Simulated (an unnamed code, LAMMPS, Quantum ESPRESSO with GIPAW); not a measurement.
# Si4Al6O17: predicting 27Al and 29Si parameters site by site

The model is an aluminosilicate glass of 27 atoms, Si4Al6O17, relaxed by DFT.

```
Si Al O
1.0
     7.15436   -0.02896   -0.08759
    -0.02896    7.15363   -0.18311
    -0.08759   -0.18311    6.90604
Si Al O
4 6 17
Direct
  0.94803 0.62058 0.54741
  0.91228 0.19096 0.64919
  0.26957 0.48234 0.26033
  0.92928 0.30116 0.07805
  0.58788 0.21242 0.36542
  0.20116 0.92746 0.72408
  0.58476 0.86944 0.51801
  0.22353 0.02209 0.19694
  0.91003 0.75143 0.00207
  0.45421 0.76544 0.93668
  0.34466 0.60119 0.08377
  0.92959 0.16350 0.88100
  0.44360 0.99955 0.33671
  0.15008 0.27566 0.18356
  0.43808 0.39853 0.38786
  0.31140 0.97649 0.95745
  0.68534 0.80020 0.93971
  0.76297 0.71594 0.46157
  0.40558 0.79296 0.66664
  0.12677 0.59793 0.40484
  0.09961 0.08733 0.56746
  0.76676 0.23817 0.21205
  0.70548 0.10028 0.56987
  0.89166 0.40905 0.60472
  0.02055 0.89794 0.17502
  0.02454 0.74823 0.74703
  0.93427 0.51502 0.03592
```

Atoms are numbered through the whole cell, in this order.

| atom | surroundings | further | mean bond (Å) | bridge angle (°) |
| --- | --- | --- | --- | --- |
| Si1 | Q4 | next 3 Al, 2 Si (an anion bridges three) | 1.643 | 153 |
| Si2 | Q4 | next 3 Al, 2 Si (an anion bridges three) | 1.638 | 137 |
| Si3 | Q4 | next 3 Al, 2 Si (an anion bridges three) | 1.659 | 152 |
| Si4 | Q4 | next 3 Al, 2 Si (an anion bridges three) | 1.633 | 159 |
| Al5 | Al[4] | next 2 Al, 3 Si (an anion bridges three) (a shared edge) | 1.774 | 153 |
| Al6 | Al[4] | next 4 Al, 2 Si (an anion bridges three) (a shared edge) | 1.791 | 115 |
| Al7 | Al[4] | next 4 Al, 2 Si (an anion bridges three) (a shared edge) | 1.811 | 144 |
| Al8 | Al[4] | next 5 Al, 2 Si (an anion bridges three) | 1.808 | 137 |
| Al9 | Al[4] | next 3 Al, 2 Si (an anion bridges three) | 1.777 | 155 |
| Al10 | Al[4] | next 4 Al, 1 Si (an anion bridges three) (a shared edge) | 1.798 | 160 |

**Question.** What NMR parameters does DFT with PBE give for these sites (GIPAW shieldings, PAW field gradients)?

Shifts follow from reference lines fitted to measured solids with this functional and these files. 27Al: δ = (560.1 − σ) / 0.902, zero at aqueous Al3+, fitted to 7 measured sites in Al2O3, Al2PO4(OH)3, Al2SiO5, AlOOH, AlPO4 and Na2Al2B2O7, with a scatter of 4.0 ppm (standard error over the points kept); 29Si: δ = (307.6 − σ) / 1.246, zero at TMS, fitted to 11 measured sites in Al2Si2O5(OH)4, Al2SiO5, BaSiO3, Li2Si2O5, LiAlSi2O6, Mg3Si4O10(OH)2, Na2Si2O5, SiO2 and SrLi2SiO4 and others, with a scatter of 1.4 ppm (standard error over the points kept). Those crystals were relaxed in atoms and cell by the unnamed code on the PAW set used for this model (soft_1). The σ that goes into the lines is σ_iso plus the shape term of a spherical sample, 7.6 ppm here. The silicon line rests on four-coordinate oxides alone. Of the shifts, some of 27Al (fitted from 12.6 to 70.3 ppm) lie beyond the fitted range, where the error can exceed the scatter.

σ_iso holds no macroscopic shape term. C_Q is for 27Al.

| atom | σ_iso (ppm) | span (ppm) | δ_iso (ppm) | C_Q (MHz) | η_Q |
| --- | --- | --- | --- | --- | --- |
| Si1 | 430.2 | 65.8 | -104.5 | - | - |
| Si2 | 418.6 | 45.3 | -95.2 | - | - |
| Si3 | 429.3 | 101.3 | -103.8 | - | - |
| Si4 | 427.8 | 102.6 | -102.6 | - | - |
| Al5 | 495.6 | 76.2 | 62.9 | 14.47 | 0.49 |
| Al6 | 483.3 | 66.9 | 76.6 | -11.90 | 0.31 |
| Al7 | 502.4 | 94.7 | 55.5 | 14.90 | 0.75 |
| Al8 | 497.2 | 109.6 | 61.2 | -14.93 | 0.23 |
| Al9 | 495.9 | 111.5 | 62.7 | 17.16 | 0.55 |
| Al10 | 495.3 | 116.7 | 63.3 | -15.20 | 1.00 |

A cell this small, quenched at 50 K/ps, samples local units but gives no reliable shares of them. Strain and the lack of motion tend to raise the couplings of tetrahedral and modifier sites above measured ones. In tests on four oxide crystals this set-up gave field gradients 4 to 9 % above those of a second PAW code at oxygen, and 6 % below at Al in corundum. The k mesh (2×2×2, shifted) is coarse and was not converged for this cell.

Measured cost of this study's runs, whether or not they are used above (PBE, Al6Si4O17, 27 atoms, k-mesh 2×2×2), on shared hosts:

| program | run | cutoff | hardware | wall time |
| --- | --- | --- | --- | --- |
| unnamed code | SCF and fields at the nuclei | 420 eV | 4 threads of Arm Neoverse V1 | 7.3 s |

Each time is that of one step. Some steps read the files of earlier runs, which need not all be listed here.

[Logs are printed without paths, hosts, clocks, repeated set-up lines and the standing remarks that a program may print on its own settings, such as how far it seeks lower states.]

[Hosts, paths, dates, database ids (printed as entryN), source tags and the programs' standing remarks are cut or masked in the printed files.]

[Where a shifted k mesh is named, it is that of the shielding runs; field gradients and relaxations by the unnamed code can have run on the unshifted mesh.]

[This study's Quantum ESPRESSO runs used a patched development version (8.0dev).]
